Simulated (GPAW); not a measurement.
**The basis that the transmission of stilbene-4,4'-dithiol between two Ir chains needs**

Aim: T(E), conductance and thermopower of stilbene-4,4'-dithiol between two Ir chains, and what cheaper settings cost in accuracy.

Main program and level: GPAW 26.7.0; GPAW LCAO, PAW setups; Landauer transmission from Green's functions with principal layers (ASE), zero bias.

## (1) The starting structure

The cell holds 40 atoms: 14 Ir, 2 S, 10 H and 14 C. Its edges and angles: a = 12.617 Å, b = 10.113 Å, c = 46.588 Å, α = 90.0°, β = 90.0°, γ = 90.0°. Regions: left lead, 7 atoms (7 Ir); channel, 26 atoms (2 S, 10 H and 14 C); right lead, 7 atoms (7 Ir). Vacuum lies along a and b. The structure is stacked along c, and the current runs across the ab planes.

## (2) GPAW, dzp

The script solves lead and junction separately, takes H and S in the orbital basis, and joins semi-infinite leads through their self-energies; the dzp basis is the working standard.

File run.py:

```python
import json
import numpy as np
from ase import Atoms
from ase.transport.calculators import TransportCalculator
from gpaw import GPAW, FermiDirac
from gpaw.lcao.tools import get_lcao_hamiltonian
from scipy.linalg import eigh

# The junction with lead layers at both ends, along the third cell vector
device = Atoms(
    ['Ir', 'Ir', 'Ir', 'Ir', 'Ir', 'Ir', 'Ir', 'S', 'H', 'C', 'H', 'C', 'C', 'C', 'C', 'H', 'C', 'H', 'C', 'H', 'H', 'C', 'H', 'C', 'H', 'C', 'C', 'C', 'C', 'H', 'C', 'H', 'S', 'Ir', 'Ir', 'Ir', 'Ir', 'Ir', 'Ir', 'Ir'],
    positions=[
        [6.30842, 5.05669, 1.15000],
        [6.30842, 5.05669, 3.45000],
        [6.30842, 5.05669, 5.75000],
        [6.30842, 5.05669, 8.05000],
        [6.30842, 5.05669, 10.35000],
        [6.30842, 5.05669, 12.65000],
        [6.30842, 5.05669, 14.95000],
        [5.38102, 4.04018, 16.91637],
        [7.71813, 4.32244, 18.64944],
        [5.56153, 4.14743, 18.68239],
        [3.44090, 3.98335, 19.06612],
        [6.82348, 4.27823, 19.26530],
        [4.43228, 4.08847, 19.50074],
        [6.95389, 4.35476, 20.65657],
        [4.56321, 4.16618, 20.89140],
        [7.94679, 4.47655, 21.08281],
        [5.82593, 4.28732, 21.48383],
        [3.66735, 4.11984, 21.50677],
        [5.91706, 4.39459, 22.94658],
        [7.68016, 3.25000, 23.20286],
        [5.12637, 4.97044, 23.42154],
        [6.88983, 3.82647, 23.67781],
        [9.14052, 4.08791, 25.11874],
        [6.98090, 3.93373, 25.14057],
        [4.86067, 3.73825, 25.54141],
        [8.24392, 4.04904, 25.73355],
        [5.85283, 3.86613, 25.96765],
        [8.37468, 4.12576, 27.12429],
        [5.98300, 3.94225, 27.35897],
        [9.36685, 4.22003, 27.55960],
        [7.24417, 4.08079, 27.94177],
        [5.08980, 3.88076, 27.97548],
        [7.42589, 4.16900, 29.70872],
        [6.30842, 5.05669, 31.63830],
        [6.30842, 5.05669, 33.93830],
        [6.30842, 5.05669, 36.23830],
        [6.30842, 5.05669, 38.53830],
        [6.30842, 5.05669, 40.83830],
        [6.30842, 5.05669, 43.13830],
        [6.30842, 5.05669, 45.43830]],
    cell=[[12.61685, 0.0, 0.0], [0.0, 10.11338, 0.0], [0.0, 0.0, 46.5883]],
    pbc=True)

# One principal layer of the lead: the first 5 atoms of the device
lead = Atoms(
    ['Ir', 'Ir', 'Ir', 'Ir', 'Ir'],
    positions=[
        [6.30842, 5.05669, 1.15000],
        [6.30842, 5.05669, 3.45000],
        [6.30842, 5.05669, 5.75000],
        [6.30842, 5.05669, 8.05000],
        [6.30842, 5.05669, 10.35000]],
    cell=[[12.61685, 0.0, 0.0], [0.0, 10.11338, 0.0], [0.0, 0.0, 11.5]],
    pbc=True)

settings = dict(mode='lcao', basis='dzp', xc='PBE', h=0.2,
                occupations=FermiDirac(0.1), maxiter=250,
                mixer=dict(beta=0.1, nmaxold=8, weight=100.0),
                convergence=dict(density=0.0001))
energies = np.arange(-2, 2 + 1e-9, 0.05)
eta = 0.0001
n1, n2 = 1, 1
# k and -k transmit alike, so half of the mesh across the current serves
mesh = [(i, j) for i in range(n1) for j in range(n2) if (i, j) <= (-i % n1, -j % n2)]
weights = np.array([1 if (i, j) == (-i % n1, -j % n2) else 2 for i, j in mesh]) / (n1 * n2)


def ground_state(atoms, size, txt):
    atoms.calc = GPAW(kpts={'size': size, 'gamma': True}, symmetry={'tolerance': 1e-3}, txt=txt, **settings)
    atoms.get_potential_energy()
    return atoms.calc.get_fermi_level()


def blocks(atoms, fermi, points, nz, cells):
    """H - E_F S and S between cell 0 and the cells above it, at each point across the current."""
    kz = np.arange(nz) / nz
    calc = atoms.calc.fixed_density(kpts=[(*k, z) for k in points for z in kz], symmetry='off', txt=None)
    H, S = get_lcao_hamiltonian(calc)
    H = (H - fermi * S).reshape(len(H), len(points), nz, *S.shape[1:])
    S = S.reshape(H.shape[1:])
    phases = [np.exp(-2j * np.pi * kz * R) / nz for R in cells]
    return [(np.einsum('skzij,z->ksij', H, p), np.einsum('kzij,z->kij', S, p)) for p in phases]


def pair(a, b):
    return np.block([[a, b], [b.T.conj(), a]])


def count_channels(h, s, cells, nk=240):
    """Half the number of times that the lead's bands cross each energy, unfolded to its shortest repeat."""
    b = len(h) // cells
    bands = []
    for k in (np.arange(nk + 1) + 0.5) / nk:
        hk, sk = h[:b, :b].copy(), s[:b, :b].copy()
        for R in range(1, cells):
            phase, block = np.exp(2j * np.pi * k * R), slice(R * b, (R + 1) * b)
            hk += h[:b, block] * phase + (h[:b, block] * phase).T.conj()
            sk += s[:b, block] * phase + (s[:b, block] * phase).T.conj()
        w, u = eigh(sk)
        x = u[:, w > 1e-5] / w[w > 1e-5]**0.5  # drop near-dependent combinations
        bands.append(np.r_[eigh(x.T.conj() @ hk @ x, eigvals_only=True), [1e9] * (w <= 1e-5).sum()])
    below = np.array(bands)[:, :, None] < energies
    return (below[1:] != below[:-1]).sum((0, 1)) / 2


fermi_lead = ground_state(lead, (1, 1, 10), 'lead.txt')
fermi_device = ground_state(device, (1, 1, 2), 'device.txt')
T, channels, eigen, tail, misfit, shifts = [], [], [], 0.0, 0.0, []
for first in range(0, len(mesh), 69):
    points = [(i / n1, j / n2) for i, j in mesh[first:first + 69]]
    (H0k, S0k), (H1k, S1k), (H2k, _) = blocks(lead, fermi_lead, points, 5, range(3))
    [(Hk, Sk)] = blocks(device, fermi_device, points, 2, [0])
    tail = max(tail, abs(H2k).max())
    for H0, S0, H1, S1, H, S in zip(H0k, S0k, H1k, S1k, Hk, Sk):
        n = len(S0)
        # Shift the lead onto the potential of the device's first layer
        shift = ((H[:, 0, 0] - H0[:, 0, 0]) / S0[0, 0]).real.mean()
        shifts.append(shift)
        misfit = max(misfit, abs(H[:, :n, :n] - H0 - shift * S0).max())
        Tk, Ck, Ek = [], [], []
        for s in range(len(H)):
            t = s % len(H0)  # a lead without moments serves both spins
            h1, s1 = pair(H0[t] + shift * S0, H1[t] + shift * S1), pair(S0, S1)
            leads = dict(h1=h1, s1=s1, energies=energies, eta=eta, eta1=eta, eta2=eta)
            calc = TransportCalculator(h=H[s], s=S, eigenchannels=3, **leads)
            Tk.append(calc.get_transmission())
            Ek.append(np.sort(calc.eigenchannels_ne, axis=0)[::-1])
            Ck.append(count_channels(h1, s1, 10))
        T.append(Tk)
        channels.append(Ck)
        eigen.append(Ek)
T, channels = np.array(T), np.array(channels)
mean, open_channels = np.einsum('kse,k->se', T, weights), np.einsum('kse,k->se', channels, weights)

print(f'basis functions: device {len(S)}, principal layer {n}')
print(f'Fermi level: lead {fermi_lead:.4f} eV, device {fermi_device:.4f} eV; lead shifted by {np.mean(shifts):.4f} eV')
print(f'largest coupling past the next layer {tail:.2e} eV, largest misfit of the first layer {misfit:.3f} eV')
print('  E-E_F (eV)   ' + 'T (one spin)  channels')
for e, t, c in zip(energies, mean.T, open_channels.T):
    print(f'{e:10.3f}  ', *[f'{x:11.4e}' for x in t], *[f'{x:9.4f}' for x in c])

kT = 8.617333e-5 * 300
fine = np.linspace(energies[0], energies[-1], 4001)
both = np.exp(np.interp(fine, energies, np.log(np.maximum(mean.sum(0) * 2 / len(mean), 1e-30))))
fermi = lambda mu: 1 / (1 + np.exp(np.clip((fine - mu) / kT, -200, 200)))
slope = fermi(0) * (1 - fermi(0)) / kT
G = np.trapezoid(both * slope, fine) / 2
seebeck = -np.trapezoid(both * slope * fine, fine) / (2 * G * 300) * 1e6
print(f'conductance at 300 K: {G:.5g} G0 a cell; thermopower {seebeck:.4g} uV/K')
bias = [0.1, 0.2, 0.5, 1.0, 1.5, 2.0]
current = [38.74 * np.trapezoid(both * (fermi(V / 2) - fermi(-V / 2)), fine) for V in bias]
for V, I in zip(bias, current):
    print(f'current from the zero-bias T(E) at {V} V: {I:.5g} uA')
zero = abs(energies).argmin()
json.dump(dict(energies=energies.tolist(), T=mean.tolist(), channels=open_channels.tolist(), G=G, seebeck=seebeck,
               bias=bias, current=current, tail=tail, misfit=misfit, shift=np.mean(shifts), n_device=len(S), n_lead=n,
               fermi=[fermi_lead, fermi_device], energy=device.get_potential_energy(),
               moments=device.get_magnetic_moments().tolist(), mesh=mesh, weights=weights.tolist(),
               T_k=T[:, :, zero].tolist(), eigen=np.array(eigen[0]).tolist()), open('result.json', 'w'))
```

Started as:

```
$ OMP_NUM_THREADS=1 OPENBLAS_NUM_THREADS=1 python run.py
```

The program printed:

```text
basis functions: device 636, principal layer 135
Fermi level: lead -4.4321 eV, device -4.1847 eV; lead shifted by -0.0106 eV
largest coupling past the next layer 1.48e-06 eV, largest misfit of the first layer 0.202 eV
  E-E_F (eV)   T (one spin)  [channel counts left out]
    -2.000    9.9775e-01
    -1.950    9.4804e-01
    -1.900    8.2318e-01
    -1.850    7.2573e-01
    -1.800    6.3548e-01
    -1.750    5.7386e-01
    -1.700    5.3932e-01
    -1.650    5.2891e-01
    -1.600    5.4054e-01
    -1.550    5.7362e-01
    -1.500    6.2865e-01
    -1.450    7.0605e-01
    -1.400    8.0446e-01
    -1.350    9.2357e-01
    -1.300    9.3870e-01
    -1.250    9.1979e-01
[...]
1.650    3.9885e-03
     1.700    4.1361e-03
     1.750    4.2559e-03
     1.800    4.2919e-03
     1.850    4.1156e-03
     1.900    3.3502e-03
     1.950    2.0543e-03
     2.000    2.6048e-03
conductance at 300 K: 0.25985 G0 a cell; thermopower -6.208 uV/K
current from the zero-bias T(E) at 0.1 V: 1.9755 uA
current from the zero-bias T(E) at 0.2 V: 3.7209 uA
current from the zero-bias T(E) at 0.5 V: 6.9007 uA
current from the zero-bias T(E) at 1.0 V: 11.403 uA
current from the zero-bias T(E) at 1.5 V: 20.165 uA
current from the zero-bias T(E) at 2.0 V: 35.633 uA
```

It took 7.7 min on 1 thread of Intel Xeon 6975P-C (Granite Rapids), shared host; peak memory 2.4 GiB.

Numbers from this step:

| Item | Value |
| --- | --- |
| conductance | 0.2599 G₀ |
| largest coupling past the next principal layer | 1.48e-6 eV |
| largest misfit of the first principal layer | 0.2017 eV |
| shift that aligns the lead | -0.01063 eV |
| basis functions of the junction | 636 |
| basis functions of a principal layer | 135 |
| transmission at the Fermi level (one spin) | 0.2722 |

One spin. Table of transmission, zone mean by energy, zero at the Fermi level:

```
energy (eV)  transmission, zone mean
      -2.00                    0.998
      -1.90                    0.823
      -1.80                    0.635
      -1.70                    0.539
      -1.55                    0.574
      -1.45                    0.706
      -1.35                    0.924
      -1.30                    0.939
      -1.25                    0.920
      -1.15                    0.893
      -1.05                    0.911
      -0.90                    0.843
      -0.80                    0.713
      -0.70                    0.559
      -0.60                    0.389
      -0.50                    0.287
      -0.40                    0.222
      -0.25                    0.145
      -0.15                    0.180
      -0.05                    0.232
       0.00                    0.272
       0.05                    0.299
       0.15                   0.0946
       0.25                   0.0385
       0.40                   0.0165
       0.50                   0.0109
       0.60                  0.00761
       0.70                  0.00585
       0.80                  0.00458
       0.90                  0.00380
       1.05                  0.00338
       1.15                  0.00327
       1.25                  0.00326
       1.35                  0.00333
       1.45                  0.00348
       1.55                  0.00370
       1.70                  0.00414
       1.80                  0.00429
       1.90                  0.00335
       2.00                  0.00260
```

Not self-consistent under bias; the bias window is split evenly. The current through one cell, from the zero-bias transmission by bias:

| bias (V) | current through one cell, from the zero-bias transmission (μA) |
| --- | --- |
| 0.100 | 1.98 |
| 0.200 | 3.72 |
| 0.500 | 6.90 |
| 1.000 | 11.4 |
| 1.500 | 20.2 |
| 2.000 | 35.6 |

Table of transmission of the three most open eigenchannels by energy, zero at the Fermi level:

```
energy (eV)  channel 1  channel 2  channel 3
      -2.00      0.998     4.4e-5     7.5e-7
      -1.85      0.726     7.0e-5     9.2e-7
      -1.70      0.539     5.6e-5     1.2e-6
      -1.60      0.540     4.1e-5     1.3e-6
      -1.45      0.706     2.0e-5     1.2e-6
      -1.30      0.939     1.1e-5     1.6e-6
      -1.15      0.893     1.2e-5     1.8e-6
      -1.05      0.911     9.7e-6     1.7e-6
      -0.90      0.843     7.8e-6     1.6e-6
      -0.75      0.642     6.9e-6     1.5e-6
      -0.60      0.389     6.1e-6     1.5e-6
      -0.50      0.287     5.8e-6     1.4e-6
      -0.35      0.187     5.0e-6     1.3e-6
      -0.20      0.152     5.3e-6     1.3e-6
      -0.05      0.232     3.4e-6     1.1e-6
       0.00      0.272     2.7e-6     9.7e-7
       0.05      0.299     2.0e-6     8.8e-7
       0.20     0.0570     7.0e-7     5.5e-7
       0.35     0.0210     5.0e-7     3.5e-7
       0.50     0.0109     3.9e-7     2.1e-7
       0.60    0.00761     3.4e-7     1.4e-7
       0.75    0.00516     2.6e-7     6.2e-8
       0.90    0.00380     2.1e-7    5.0e-10
       1.05    0.00338     1.7e-7    2.7e-10
       1.15    0.00327     1.5e-7    1.6e-10
       1.30    0.00328     1.3e-7    3.9e-11
       1.45    0.00348     1.1e-7          0
       1.60    0.00384     8.8e-8    4.2e-11
       1.70    0.00414     7.5e-8    1.1e-10
       1.85    0.00412     4.7e-8    1.5e-10
       2.00    0.00260          0          0
```

Couplings past the next layer reach 1.5e-6 eV, small enough to drop; the matrix elements of the cell's first layer differ from the bulk lead's by up to 0.20 eV. That layer keeps its own values in the calculation, and only beyond it is the lead taken as perfect. The Fermi levels of lead and junction count from different zeros of potential, one for each periodic cell; with both set to zero, the small remaining shift is what aligns them. Without spin-orbit coupling, which is large for these atoms, channel counts and T are those of the scalar-relativistic bands. By hand: G = 0.2599 × 77.48 μS = 20.1 μS, a resistance of 49.7 kΩ; at 0.1 V a linear junction would pass 2.01 μA, and the integral over the bias window gives 1.98 μA.

## (3) GPAW, szp: basis = "szp(dzp)"

One radial function a shell plus polarisation makes the matrices smaller; the question is what that costs.

Changes to run.py since step 2:

```diff
@@ -67,3 +67,3 @@
 
-settings = dict(mode='lcao', basis='dzp', xc='PBE', h=0.2,
+settings = dict(mode='lcao', basis='szp(dzp)', xc='PBE', h=0.2,
                 occupations=FermiDirac(0.1), maxiter=250,
```

The program printed:

```text
basis functions: device 394, principal layer 75
Fermi level: lead -4.1510 eV, device -4.2909 eV; lead shifted by -0.0185 eV
largest coupling past the next layer 1.48e-06 eV, largest misfit of the first layer 0.229 eV
  E-E_F (eV)   T (one spin)  [channel counts left out]
    -2.000    3.4498e-01
    -1.950    3.0943e-01
    -1.900    2.9089e-01
    -1.850    2.8653e-01
    -1.800    2.9358e-01
    -1.750    3.1313e-01
    -1.700    3.4515e-01
    -1.650    3.9025e-01
    -1.600    4.4847e-01
    -1.550    5.1806e-01
    -1.500    5.9424e-01
    -1.450    6.6865e-01
    -1.400    7.3039e-01
    -1.350    7.6818e-01
    -1.300    7.0592e-01
    -1.250    5.5829e-01
[...]
1.650    3.8707e-02
     1.700    5.2644e-02
     1.750    7.5092e-02
     1.800    1.1346e-01
     1.850    1.8338e-01
     1.900    3.1551e-01
     1.950    7.1061e-01
     2.000    4.4812e-01
conductance at 300 K: 0.13053 G0 a cell; thermopower -4.362 uV/K
current from the zero-bias T(E) at 0.1 V: 0.9871 uA
current from the zero-bias T(E) at 0.2 V: 1.8409 uA
current from the zero-bias T(E) at 0.5 V: 3.2829 uA
current from the zero-bias T(E) at 1.0 V: 4.7942 uA
current from the zero-bias T(E) at 1.5 V: 6.9301 uA
current from the zero-bias T(E) at 2.0 V: 11.635 uA
```

The job ended after 6.1 min (1 thread; peak memory 2.3 GiB).

Numbers from this step:

```yaml
conductance: 0.1305 G₀
largest_misfit_of_the_first_principal_layer: 0.2292 eV
shift_that_aligns_the_lead: -0.01851 eV
basis_functions_of_the_junction: 394
basis_functions_of_a_principal_layer: 75
transmission_at_the_fermi_level_one_spin: 0.1422
```

One spin. The transmission, zone mean by energy, zero at the Fermi level:

energy (eV), transmission, zone mean and a bar:
```
   -2.000      0.345 #############
   -1.800      0.294 ###########
   -1.600      0.448 #################
   -1.400      0.730 #############################
   -1.350      0.768 ##############################
   -1.200      0.504 ####################
   -1.000      0.366 ##############
   -0.800      0.173 #######
   -0.600      0.088 ###
   -0.400      0.067 ##
   -0.200      0.064 ##
    0.000      0.142 #####
    0.200      0.026 #
    0.400      0.011 
    0.600      0.007 
    0.800      0.005 
    1.000      0.006 
    1.200      0.008 
    1.400      0.013 
    1.600      0.030 #
    1.800      0.113 ####
    1.950      0.711 ############################
    2.000      0.448 #################
```

Not self-consistent under bias; the bias window is split evenly. Table of current through one cell, from the zero-bias transmission by bias:

| bias (V) | current through one cell, from the zero-bias transmission (μA) |
| --- | --- |
| 0.100 | 0.987 |
| 0.200 | 1.84 |
| 0.500 | 3.28 |
| 1.000 | 4.79 |
| 1.500 | 6.93 |
| 2.000 | 11.6 |

Transmission of the three most open eigenchannels against energy, zero at the Fermi level:

| energy (eV) | channel 1 | channel 2 | channel 3 |
| --- | --- | --- | --- |
| -2.000 | 0.345 | 1.6e-5 | 1.2e-7 |
| -1.800 | 0.294 | 2.0e-5 | 1.7e-7 |
| -1.600 | 0.448 | 1.3e-5 | 2.0e-7 |
| -1.400 | 0.730 | 5.4e-6 | 2.3e-7 |
| -1.200 | 0.504 | 4.2e-6 | 3.7e-7 |
| -1.000 | 0.366 | 3.1e-6 | 3.7e-7 |
| -0.800 | 0.173 | 2.7e-6 | 3.9e-7 |
| -0.600 | 0.0884 | 2.2e-6 | 3.9e-7 |
| -0.400 | 0.0672 | 2.1e-6 | 4.0e-7 |
| -0.200 | 0.0644 | 2.4e-6 | 4.2e-7 |
| 0.000 | 0.142 | 1.3e-6 | 3.5e-7 |
| 0.200 | 0.0264 | 3.0e-7 | 2.3e-7 |
| 0.400 | 0.0111 | 2.0e-7 | 1.4e-7 |
| 0.600 | 0.00718 | 1.6e-7 | 6.6e-8 |
| 0.800 | 0.00548 | 1.2e-7 | 8.9e-12 |
| 1.000 | 0.00619 | 9.7e-8 | 9.6e-11 |
| 1.200 | 0.00825 | 8.5e-8 | 4.1e-10 |
| 1.400 | 0.0135 | 7.7e-8 | 1.1e-9 |
| 1.600 | 0.0296 | 7.1e-8 | 2.2e-9 |
| 1.800 | 0.113 | 6.1e-8 | 3.4e-9 |
| 2.000 | 0.448 | 0 | 0 |

The conductance, 0.131 G₀, lies 50 % below that of the dzp run.

## (4) GPAW, sz: basis = "sz(dzp)"

One function for each valence shell of the setup, as for a first survey of a large system.

Changes to run.py since step 3:

```diff
@@ -67,3 +67,3 @@
 
-settings = dict(mode='lcao', basis='szp(dzp)', xc='PBE', h=0.2,
+settings = dict(mode='lcao', basis='sz(dzp)', xc='PBE', h=0.2,
                 occupations=FermiDirac(0.1), maxiter=250,
```

The program printed:

```text
basis functions: device 242, principal layer 60
Fermi level: lead -4.1666 eV, device -4.3722 eV; lead shifted by -0.0206 eV
largest coupling past the next layer 1.47e-06 eV, largest misfit of the first layer 0.129 eV
  E-E_F (eV)   T (one spin)  [channel counts left out]
    -2.000    1.7655e-01
    -1.950    1.8606e-01
    -1.900    2.0266e-01
[...]
1.950    1.1290e-01
     2.000    4.7270e-02
conductance at 300 K: 0.079784 G0 a cell; thermopower -1.379 uV/K
current from the zero-bias T(E) at 0.1 V: 0.60208 uA
current from the zero-bias T(E) at 0.2 V: 1.1193 uA
current from the zero-bias T(E) at 0.5 V: 1.9989 uA
current from the zero-bias T(E) at 1.0 V: 2.8789 uA
current from the zero-bias T(E) at 1.5 V: 4.0075 uA
current from the zero-bias T(E) at 2.0 V: 6.3898 uA
```

The job ended after 4.8 min (1 thread; peak memory 2.2 GiB).

This step gave:

| Quantity | Value |
| --- | --- |
| conductance | 0.07978 G₀ |
| largest coupling past the next principal layer | 1.47e-6 eV |
| largest misfit of the first principal layer | 0.1293 eV |
| shift that aligns the lead | -0.02059 eV |
| basis functions of the junction | 242 |
| basis functions of a principal layer | 60 |
| transmission at the Fermi level (one spin) | 0.08804 |

One spin. Transmission, zone mean against energy, zero at the Fermi level:

energy (eV), transmission, zone mean and a bar:
```
   -2.000      0.177 ######
   -1.800      0.261 #########
   -1.600      0.485 ##################
   -1.450      0.620 #######################
   -1.400      0.611 ######################
   -1.200      0.299 ###########
   -1.000      0.186 #######
   -0.800      0.087 ###
   -0.600      0.046 ##
   -0.400      0.038 #
   -0.200      0.040 #
    0.000      0.088 ###
    0.200      0.016 
    0.400      0.007 
    0.600      0.005 
    0.800      0.004 
    1.000      0.005 
    1.200      0.007 
    1.400      0.014 
    1.600      0.038 #
    1.800      0.313 ###########
    1.900      0.823 ##############################
    2.000      0.047 ##
```

The conductance, 0.0798 G₀, lies 69 % below that of the dzp run.

(Continued in part 2 of 3.)

[Logs are printed without paths, hosts, clocks, repeated set-up lines and the standing remarks that a program may print on its own settings, such as how far it seeks lower states.]

[Hosts, paths, dates, database ids (printed as entryN), source tags and the programs' standing remarks are cut or masked in the printed files.]
